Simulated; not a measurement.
## 1T-PdSSe under 1T-PtSSe, AB: dipole of the cell against applied field, fitted and tested on a withheld row

System: 1T-PdSSe under 1T-PtSSe, AB, 2 Se, 1 Pd, 2 S and 1 Pt in the cell. Cell as run: a = 3.612, b = 3.612, c = 26.013 Å, angles 90.0, 90.0, 120.0°, 6 atoms. From the study “Stack of 1T-PdSSe under 1T-PtSSe, shifted by a third of the diagonal in a perpendicular field”.

Method: plane-wave DFT, PBE-D3(BJ), built-in PAW; response to a field along the normal, atoms held. The program's warnings: xc potential rough in thin density. Semilocal functionals give gaps that are too small, and excitons are not included. The field series itself is without spin-orbit coupling.

The table, with one value held back:

| applied field (V/Å) | dipole of the cell (e·Å) |
| --- | --- |
| -0.25 | -0.2144 |
| -0.03 | -0.0798 |
| 0 | -0.0614 |
| 0.03 | -0.0431 |
| 0.15 | ? |
| 0.25 | 0.0921 |

**Question.** Fit the rows given and predict the dipole of the cell at applied field = 0.15 V/Å.

**Law.** In a weak field the induced dipole is proportional to the field, so the points should lie on a straight line whose intercept is the permanent dipole. In symbols, p = c0 + c1 F, with dipole of the cell in e·Å.

**Fit.** Least squares on 5 rows: the means are 0 for F and -0.06132 for the value; the sums about the means are Sxx = 0.1268 and Sxy = 0.077726. So c1 = Sxy/Sxx = 0.612981 and c0 = -0.06132 − c1 × 0 = -0.06132.

```
applied field (V/Å)  computed       fit  computed − fit
              -0.25   -0.2144  -0.21457         0.00017
              -0.03   -0.0798  -0.07971        -0.00009
                  0   -0.0614  -0.06132        -0.00008
               0.03   -0.0431  -0.04293        -0.00017
               0.25    0.0921   0.09193         0.00017
```

The slope, 0.613 e Å²/V, is the response of the cell; times 14.40 eV Å it is a polarisability volume α of 8.83 Å³. Over the cell's area of 11.3 Å², 4πα/A = 9.82 Å, which in a slab model is d (1 − 1/ε).

**Prediction.** At applied field = 0.15 V/Å the law predicts 0.03063 e·Å. The computed value is 0.0306 e·Å, within one unit of its last digit of the prediction. The row lies between fitted rows, so this is an interpolation. The miss is of the size of the rounding of the printed values.

Wall times in the study that this comes from, which may hold more runs than are used here (PBE-D3(BJ), PdPtSe2S2, 6 atoms, k-mesh 18×18×1, cutoff 420 eV), all on 4 threads of Arm Neoverse V1, shared host:

| run | runs | wall time |
| --- | --- | --- |
| SCF, bands and DOS | 2 | 41 to 46 s each |
| SCF and bands | 4 | 31 to 32 s each |

[Logs are printed without paths, hosts, clocks, repeated set-up lines and the standing remarks that a program may print on its own settings, such as how far it seeks lower states.]

[Hosts, paths, dates, database ids (printed as entryN), source tags and the programs' standing remarks are cut or masked in the printed files.]

[Maps of the electrostatic potential energy from the program leave out the sawtooth potential of an applied field or a dipole correction, so their vacuum need not be flat; planar profiles and work functions include it.]
